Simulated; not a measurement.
# Site preference of a vacancy of Si in amorphous Si0.9Ge0.1 (71 atoms), part 2 of 4

Aim: make a vacancy of Si at several sites of amorphous Si0.9Ge0.1 (71 atoms), relax each, and compare their energies.

Kohn-Sham DFT, revPBE, PAW (set soft_2), plane waves.

The cell: 64 Si and 7 Ge. The quench rate of 100 K/ps far exceeds what a furnace or splat quench reaches. The network of bonds at the start is that of the classical potential that made the cell. Only the Γ point is sampled, in a cell whose shortest periodic width is 11 Å.

So far. Step 2 (Single point at the start): The r.m.s. force at the start is 0.46 eV/Å. Step 3 (Relaxation): The relaxation converged after 65 steps, 9.55 eV below its start, with a largest force component of 0.041 eV/Å.

## 4. Single point at the relaxed geometry

One more single point at the end of the walk gives the fuller output and checks the residual forces.

input.yaml reads:

```yaml
crystal:
  lattice:
    - [11.4616, 0.0, 0.0]
    - [0.0, 11.4616, 0.0]
    - [0.0, 0.0, 11.4616]
  atoms:
    - { symbol: Si, position: [0.01981, 0.63325, 0.84766] }
    - { symbol: Si, position: [0.46825, 0.77514, 0.50515] }
    - { symbol: Si, position: [0.04304, 0.35284, 0.22557] }
    - { symbol: Si, position: [0.56723, 0.56296, 0.94275] }
    - { symbol: Si, position: [0.71937, 0.55512, 0.54836] }
    - { symbol: Si, position: [0.49165, 0.7964, 0.11088] }
    [... 59 atom lines left out ...]
    - { symbol: Ge, position: [0.19907, 0.68339, 0.96431] }
    - { symbol: Ge, position: [0.05095, 0.83956, 0.04086] }
    - { symbol: Ge, position: [0.30466, 0.81554, 0.81816] }
    - { symbol: Ge, position: [0.89216, 0.19966, 0.2228] }
    - { symbol: Ge, position: [0.36417, 0.3954, 0.18021] }
    - { symbol: Ge, position: [0.70618, 0.93661, 0.33112] }
kpoints:
  mp_grid: { grid: [1, 1, 1] }
hamiltonian:
  xc: revpbe
scf:
  occupations: { method: fermi_dirac, width: 0.025 }
output:
  forces: true
  stress: true
  populations: intrinsic
  dos:
    method: { smearing: { sigma: 0.1 } }
    de: 0.1
    projected: { site_lists: { Ge: [Ge], Si: [Si] } }
  eigenvalues: true
  write_density: true
  write_potential: true
  volumetric_format: npy
```

Started as:

```sh
dft run input.yaml --threads 4 --pin off --max-ram 8192MiB --backend cpu --events-out ev --progress --plain --runs-dir out
```

Numbers of over 12 decimals in the logs are rounded to 6 here.

Log:

```text
[...]
Crystal: 71 atoms, lattice volume = 1505.691 Å³
Basis set: ecut = 420 eV, 29423 PW (Γ), exchange–correlation on 160×160×160 points (8 copies of the dense FFT grid, shifted against one another)
Bands: 248, of which v1, the nominal top of the filled ones, is band 177 counted from 1 (176 counted from 0)
Symmetry: 1 space group operations
[...]
k-points: 1
[...]
SCF iter   1: F=—  HF=-70908.092980 eV  |F-HF|=—  |Δ(HF+E_count)|=         —  Δρ=4.15e-3  dr2=8.05e-1  ethr=1.77e-3  ⟨swp⟩=6.0  Hψ=1086  notcnv=0  defer=28
[...]
SCF iter  11: F=-70908.015055 eV  HF=-70908.015055 eV  |F-HF|=1.13e-8  |Δ(HF+E_count)|=   4.18e-7  Δρ=1.27e-6  dr2=7.15e-8  ethr=2.82e-11  ⟨swp⟩=18.0  Hψ=2164  notcnv=0
SCF 1 converged in 11 iterations: F = -70908.015055 eV  dr2 = 7.15e-8
[...]
SCF converged after 11 iterations
Free energy (F): -70908.015055 eV
[...]
Internal energy: -70908.014199 eV  (E = F + TS)
E sigma→0 (E₀):  -70908.014627 eV
Entropy (-TS):   -0.000855 eV (-0.012 meV/atom)
Fermi energy:    6.360253 eV
[...]
--- Forces (eV/Å), atoms counted from 1 ---
  atom   1  Si    -0.01115982     0.01284581    -0.00698699
  atom   2  Si    -0.01027818     0.00407003     0.00681014
  atom   3  Si    -0.00281656     0.00203064    -0.00849141
  atom   4  Si    -0.00687351     0.00052865    -0.00004777
  atom   5  Si     0.00041659    -0.01008678     0.00330284
  atom   6  Si     0.00333650    -0.00764144    -0.00239747
  atom   7  Si     0.01432153    -0.00075607     0.00752475
  atom   8  Si     0.00555576    -0.01481966    -0.00299303
  atom   9  Si     0.00138230    -0.01096673     0.00466250
  atom  10  Si     0.00004232    -0.00903082     0.00327433
  atom  11  Si     0.00113893    -0.00173960    -0.00246261
  atom  12  Si     0.00490930    -0.00209795    -0.00654530
  atom  13  Si    -0.00476500     0.00259149    -0.00536074
  atom  14  Si    -0.00853998     0.00378981     0.00497100
[...]
atom  70  Ge    -0.00779407     0.00838084     0.00475374
  atom  71  Ge    -0.00751809    -0.00832760     0.00326339
  max |Σ_I F_I| component: 1.60e-5 eV/Å
--- Stress (GPa, compression-positive) ---
        0.334724       0.601622      -0.158155
        0.601622       2.300148       0.014561
       -0.158155       0.014561       1.232739
  P = ⅓ Tr σ = 1.2892 GPa (12.892 kbar)
--- Band table (eV) ---
[...]
--- intrinsic populations: 71 sites ---
  site symbol       q [e]
     0     Si      3.9752
     1     Si      4.0176
     2     Si      4.0082
[...]
70     Ge     14.1109
  spilling = 0.000000 (of n_electrons = 354.000000)
```

Elapsed: 16 s, on 4 threads of Arm Neoverse V1, shared host; peak memory 1.5 GiB.

The run gave:

* free energy: -70908.0151 eV
* free energy per atom: -998.7044 eV/atom
* SCF cycles: 11
* pressure: 1.289 GPa
* r.m.s. force component: 0.01041 eV/Å
* longest force: 0.05513 eV/Å
* Fermi energy: 6.36 eV
* gap (highest filled to lowest empty level): 0.3412 eV

Intrinsic-atomic-orbital charges by element and coordination:

```csv
element,coordination,atoms,mean charge (e),spread,least,most
Ge,all,7,-0.0654,0.0378,-0.111,-0.0024
Ge,3,2,-0.0496,0.0472,-0.0969,-0.0024
Ge,4,4,-0.0702,0.0347,-0.111,-0.0163
Ge,5,1,-0.0773,0,-0.0773,-0.0773
Si,all,64,0.0071,0.0225,-0.0375,0.0568
Si,3,1,0.0478,0,0.0478,0.0478
Si,4,57,0.0052,0.0218,-0.0375,0.0568
Si,5,6,0.0192,0.0203,-0.0075,0.052
```

States in the cell by windows of 0.5 eV, zero at the Fermi level; the larger projections on atomic orbitals stand beside the total:

```csv
from (eV),to (eV),total,Si p,Si s,Ge p
-10,-9.5,10.3,3.2,6.1,0.3
-9.5,-9,4.7,1.5,2.6,0.2
-9,-8.5,10.5,3.6,5.6,0.3
-8.5,-8,10.5,3.5,5.9,0.3
-8,-7.5,13.3,5.0,6.8,0.5
-7.5,-7,10.3,4.3,5.2,0.3
-7,-6.5,8.2,4.0,3.4,0.4
-6.5,-6,8.8,4.7,3.3,0.4
-6,-5.5,9.3,5.5,3.0,0.5
-5.5,-5,10.1,6.9,2.3,0.6
-5,-4.5,11.9,8.7,2.1,0.8
-4.5,-4,12.2,9.4,1.5,1.0
-4,-3.5,14.5,11.5,1.5,1.2
-3.5,-3,18.5,14.9,1.9,1.3
-3,-2.5,21.6,17.7,1.7,1.7
-2.5,-2,23.7,19.9,1.4,1.8
-2,-1.5,20.8,17.4,1.1,1.7
-1.5,-1,16.5,13.5,0.9,1.7
-1,-0.5,9.0,6.1,0.8,1.5
-0.5,0,3.4,2.1,0.5,0.5
0,0.5,9.5,5.6,2.0,1.0
0.5,1,12.5,7.1,2.8,1.0
1,1.5,17.1,10.1,3.4,1.2
1.5,2,19.2,11.6,3.6,1.1
2,2.5,19.9,11.9,3.4,1.1
2.5,3,23.7,13.7,3.6,1.6
```

Between -25 and -10 eV lie 106 more states.

The levels nearest the highest filled one (over half full), pooled over k-points and spins:

```csv
level less the highest filled one (eV),occupation
-0.735,2
-0.634,2
-0.582,2
-0.359,2
-0.291,2
0,2.00
0.341,0.002
0.473,0
0.504,0
0.607,0
0.723,0
0.750,0
```

Valence density in the ab plane at fractional z = 0.028, with atoms of Si and Ge within 0.2 Å of it. It is the smooth field of the valence electrons, not physical close to the nuclei.

Values in units of 1e0 e/Å³, 13 rows by 16 columns, each cell a mean:
```
0.2 0.2 0.2 0.1 0.0 0.0 0.1 0.2 0.3 0.3 0.4 0.3 0.2 0.3 0.1 0.1
6.5 5.2 0.3 0.1 0.0 0.0 0.1 0.2 0.3 0.2 0.1 0.1 0.2 0.2 0.1 0.3
5.5 4.4 0.3 0.2 0.1 0.1 0.1 0.4 0.4 0.1 0.0 0.0 0.0 0.0 0.1 0.3
0.2 0.2 0.4 0.6 0.3 0.1 0.1 0.2 0.3 0.1 0.1 0.0 0.0 0.0 0.1 0.1
0.1 0.1 0.3 0.6 0.3 0.1 0.0 0.1 0.2 0.3 0.2 0.1 0.1 0.2 0.2 0.1
0.1 0.1 0.2 0.4 0.3 0.1 0.1 0.1 0.3 0.4 0.2 0.1 0.1 0.3 0.3 0.3
0.3 0.3 0.4 0.3 0.2 0.3 0.2 0.1 0.2 0.2 0.1 0.1 0.1 0.2 0.3 0.4
0.3 0.3 0.4 0.3 0.3 0.3 0.3 0.2 0.1 0.1 0.0 0.1 0.1 0.1 0.1 0.3
0.3 0.3 0.2 0.1 0.1 0.1 0.2 0.4 0.3 0.2 0.1 0.1 0.1 0.0 0.0 0.1
0.3 0.2 0.2 0.1 0.1 0.1 0.2 0.3 0.2 0.4 0.3 0.2 0.3 0.2 0.2 0.2
0.2 0.3 0.4 0.3 0.3 0.2 0.3 0.4 0.3 0.2 0.1 0.2 0.3 0.2 0.3 0.3
0.1 0.2 0.3 0.2 0.4 0.3 0.3 0.3 0.2 0.1 0.1 0.1 0.4 0.4 0.3 0.2
0.0 0.1 0.2 0.2 0.2 0.2 0.2 0.4 0.3 0.3 0.3 0.3 0.4 0.4 0.1 0.0
```
Columns run along a (11.5 Å), rows up along b (11.5 Å). Atoms in or near the plane, at fractional coordinates: Si at (0.25, 0.49), Si at (0.21, 0.13), Si at (0.50, 0.26), Si at (0.85, 0.16), Si at (0.76, 0.98), Si at (0.05, 0.41), Ge at (0.05, 0.84).

Electrostatic potential energy in the ab plane at fractional z = 0.028, with atoms of Si and Ge within 0.2 Å of it. With pseudopotentials it is smooth inside the atoms' cores, unlike the true potential.

Ten even steps from '0' (-48 eV) to '9' (10 eV), each cell a mean:
```
99999999999999972004885100389999
88889999999999986557897423689999
54458999999999998889999888999998
31247999999999988999999999999996
43357999999999877899999999999997
87788888999999888899999999999999
99998766899999999999999999999999
99998655799999999999999999999999
99998767899999999999999999988889
99999988899999999888999999863358
99999875568999999888999999730027
99999730027999999889999999852258
75578730016899999999999999988888
20027874468988899999999999999997
20027998899998999999999999999997
64468999999999887899999999999998
98899999999998621379988899999999
88899999999998300058988899888999
87889888899998520268998997534789
88888522589999877789999985000489
99997200278888899999999986101589
99998411488877899999999998656899
99999877899888887567998767889999
99999999999999973014886211589999
```
Columns run along a (11.5 Å; values clipped at the 3rd and 97th percentile), rows up along b (11.5 Å). Atoms in or near the plane, at fractional coordinates: Si at (0.25, 0.49), Si at (0.21, 0.13), Si at (0.50, 0.26), Si at (0.85, 0.16), Si at (0.76, 0.98), Si at (0.05, 0.41), Ge at (0.05, 0.84).

Filled and empty levels are parted by 0.341 eV (at Γ alone); a semilocal functional tends to put such gaps too low. In a disordered cell it changes from sample to sample, and tail or defect levels can set it. Mean intrinsic-atomic-orbital charges: Ge -0.07, Si +0.01 e. Charges this small depend on the projection, at times even in sign. Within 0.4 eV of the Fermi level the largest share is Si p (64 % of the projected weight).

## 5. Vacancy of Si, site Si17

The site has 3 bonded neighbours (Si3) at 2.32 Å on average, by cutoffs that count no bonds between two metal atoms or like ions. The change is made in the relaxed cell and the atoms are relaxed again.

input.yaml reads:

```yaml
crystal:
  lattice:
    - [11.4616, 0.0, 0.0]
    - [0.0, 11.4616, 0.0]
    - [0.0, 0.0, 11.4616]
  atoms:
    [... atom lines 1 to 13 left out ...]
    - { symbol: Si, position: [0.0701, 0.0539, 0.44671] }
    - { symbol: Si, position: [0.69189, 0.26972, 0.9374] }
    - { symbol: Si, position: [0.84503, 0.86748, 0.17472] }
    - { symbol: Si, position: [0.57721, 0.43739, 0.45994] }
    - { symbol: Si, position: [0.19408, 0.89772, 0.47997] }
    - { symbol: Si, position: [0.50224, 0.25884, 0.0239] }
    - { symbol: Si, position: [0.97288, 0.10847, 0.61764] }
    [... atom lines 21 to 70 left out ...]
kpoints:
  mp_grid: { grid: [1, 1, 1] }
hamiltonian:
  xc: revpbe
scf:
  occupations: { method: fermi_dirac, width: 0.025 }
output:
  forces: true
  eigenvalues: true
relax:
  f_tol: 0.05
  max_steps: 90
```

Log:

```text
[...]
Crystal: 70 atoms, lattice volume = 1505.691 Å³
Basis set: ecut = 420 eV, 29423 PW (Γ), exchange–correlation on 160×160×160 points (8 copies of the dense FFT grid, shifted against one another)
Bands: 245, of which v1, the nominal top of the filled ones, is band 175 counted from 1 (174 counted from 0)
Symmetry: 1 space group operations
[...]
k-points: 1
[...]
SCF iter   1: F=—  HF=-70269.180820 eV  |F-HF|=—  |Δ(HF+E_count)|=         —  Δρ=4.08e-3  dr2=9.56e-1  ethr=1.77e-3  ⟨swp⟩=6.0  Hψ=1072  notcnv=0  defer=27
[...]
SCF iter   9: F=-70269.088175 eV  HF=-70269.088190 eV  |F-HF|=1.52e-5  |Δ(HF+E_count)|=   1.09e-6  Δρ=2.29e-5  dr2=2.37e-5  ethr=1.79e-8  ⟨swp⟩=14.0  Hψ=1391  notcnv=0
SCF 1 converged in 9 iterations: F = -70269.088175 eV  dr2 = 2.37e-5
[...]
relax step   1: F+E_penalty+E_count = -70269.08817494 eV  Δ(F+E_penalty+E_count) = +0.000e0 eV  max|allowed force component| = 5.126e-1 eV/Å  Δτ_max = 0.0000 Å  (9 SCF iters, dr2 threshold 6.25e-5 eV, accepted)
[...]
relax step   2: F+E_penalty+E_count = -70269.42400405 eV  Δ(F+E_penalty+E_count) = -3.358e-1 eV  max|allowed force component| = 3.006e-1 eV/Å  Δτ_max = 0.1440 Å  (10 SCF iters, dr2 threshold 1.64e-5 eV, accepted)
[...]
relax step   3: F+E_penalty+E_count = -70269.53704465 eV  Δ(F+E_penalty+E_count) = -1.130e-1 eV  max|allowed force component| = 3.323e-1 eV/Å  Δτ_max = 0.1255 Å  (10 SCF iters, dr2 threshold 5.65e-6 eV, accepted)
relax step   4: F+E_penalty+E_count = -70269.65412758 eV  Δ(F+E_penalty+E_count) = -1.171e-1 eV  max|allowed force component| = 4.350e-1 eV/Å  Δτ_max = 0.1951 Å  (7 SCF iters, dr2 threshold 3.80e-5 eV, accepted)
relax step   5: F+E_penalty+E_count = -70269.76097263 eV  Δ(F+E_penalty+E_count) = -1.068e-1 eV  max|allowed force component| = 5.638e-1 eV/Å  Δτ_max = 0.1938 Å  (6 SCF iters, dr2 threshold 1.00e-4 eV, accepted)
relax step   6: F+E_penalty+E_count = -70269.93733224 eV  Δ(F+E_penalty+E_count) = -1.764e-1 eV  max|allowed force component| = 4.399e-1 eV/Å  Δτ_max = 0.1930 Å  (5 SCF iters, dr2 threshold 1.00e-4 eV, accepted)
relax step   7: F+E_penalty+E_count = -70270.10645540 eV  Δ(F+E_penalty+E_count) = -1.691e-1 eV  max|allowed force component| = 2.029e-1 eV/Å  Δτ_max = 0.1981 Å  (5 SCF iters, dr2 threshold 1.00e-4 eV, accepted)
relax step   8: F+E_penalty+E_count = -70270.17624018 eV  Δ(F+E_penalty+E_count) = -6.978e-2 eV  max|allowed force component| = 1.717e-1 eV/Å  Δτ_max = 0.1388 Å  (7 SCF iters, dr2 threshold 8.77e-6 eV, accepted)
relax step   9: F+E_penalty+E_count = -70270.21531327 eV  Δ(F+E_penalty+E_count) = -3.907e-2 eV  max|allowed force component| = 1.563e-1 eV/Å  Δτ_max = 0.1105 Å  (6 SCF iters, dr2 threshold 6.28e-6 eV, accepted)
relax step  10: F+E_penalty+E_count = -70270.23852582 eV  Δ(F+E_penalty+E_count) = -2.321e-2 eV  max|allowed force component| = 8.425e-2 eV/Å  Δτ_max = 0.1331 Å  (5 SCF iters, dr2 threshold 1.75e-5 eV, accepted)
[...]
relax step  11: F+E_penalty+E_count = -70270.24517854 eV  Δ(F+E_penalty+E_count) = -6.653e-3 eV  max|allowed force component| = 4.339e-2 eV/Å  Δτ_max = 0.0279 Å  (7 SCF iters, accepted)
SCF converged after 7 iterations
Free energy (F): -70270.245179 eV
[...]
Internal energy: -70270.245128 eV  (E = F + TS)
E sigma→0 (E₀):  -70270.245153 eV
Entropy (-TS):   -0.000050 eV (-0.001 meV/atom)
Fermi energy:    6.122968 eV
[...]
--- Forces (eV/Å), atoms counted from 1 ---
  atom   1  Si     0.00080862    -0.01629393     0.01493203
  atom   2  Si     0.00105897    -0.00668118     0.00823573
  atom   3  Si    -0.00815625     0.00149377    -0.01291122
  atom   4  Si     0.00887067     0.00009618     0.00009093
  atom   5  Si    -0.00642535     0.00703886    -0.00030621
  atom   6  Si     0.01010421    -0.01023838     0.00339117
  atom   7  Si    -0.00421687     0.00421711    -0.00222113
  atom   8  Si     0.01307487    -0.01311382    -0.00320641
  atom   9  Si    -0.00139645     0.00558543    -0.00940245
  atom  10  Si     0.00302535    -0.00383281     0.01697517
  atom  11  Si     0.00248341     0.00234441     0.00005916
  atom  12  Si     0.00416874     0.00734274     0.00695928
  atom  13  Si    -0.00240840     0.00557611    -0.00313914
  atom  14  Si    -0.00321745     0.00958476     0.00589368
[...]
atom  69  Ge    -0.00342360    -0.00327425     0.00454106
  atom  70  Ge     0.00742514     0.01051258     0.00309696
  max |Σ_I F_I| component: 9.73e-5 eV/Å
--- Band table (eV) ---
[...]
--- Relaxed structure (11 steps of the walk, 11 accepted, 0 SCFs on fresh bases) ---
  F+E_penalty+E_count = -70270.24517854 eV   max|allowed force component| = 4.339e-2 eV/Å
  atoms:
    - { symbol: Si, position: [0.013341, 0.631605, 0.850105] }
    - { symbol: Si, position: [0.481410, 0.764997, 0.477547] }
    - { symbol: Si, position: [0.047654, 0.350595, 0.226686] }
    - { symbol: Si, position: [0.567652, 0.556560, 0.945406] }
[...]
- { symbol: Ge, position: [0.714644, 0.942327, 0.326290] }
```

It took 1.9 min on 4 threads; peak memory 1.5 GiB.

The relaxation converged after 11 steps, 1.16 eV below its start, with a largest force component of 0.043 eV/Å.

The surroundings of the place of the removed atom, after relaxation: 12 atoms, nearest first, with positions taken from that point. Atoms keep their numbers of the cell before the removal, where the removed atom was number 17.

```csv
atom,x,y,z,distance (Å),bonds
Si31,-0.51,-0.21,-1.41,1.51,5
Si60,1.47,1.19,-0.59,1.98,4
Ge65,-1.13,-2.08,0.32,2.38,4
Si36,-0.10,-1.14,2.25,2.53,4
Si53,-2.85,0.46,-1.41,3.21,4
Si34,-0.07,-2.59,-2.25,3.43,4
Si58,-1.99,0.20,2.81,3.45,4
Si56,1.94,0.09,2.86,3.45,4
Si42,2.44,0.30,-2.48,3.49,4
Si59,3.19,1.16,1.16,3.59,4
Si18,0.75,3.46,-0.74,3.61,4
Si45,0.43,0.15,-3.69,3.71,4
```

The column of bonds counts only the pairs Si-Si within 2.88 Å, Si-Ge within 2.73 Å, Ge-Ge within 3.02 Å; other neighbours, such as metal atoms beside each other in a compound, aren't counted, and periodic images can show an atom twice.

The largest move is 1.12 Å, by Ge65.

(Continued in part 3 of 4.)

[Logs are printed without paths, hosts, clocks, repeated set-up lines and the standing remarks that a program may print on its own settings, such as how far it seeks lower states.]

[Hosts, paths, dates, database ids (printed as entryN), source tags and the programs' standing remarks are cut or masked in the printed files.]
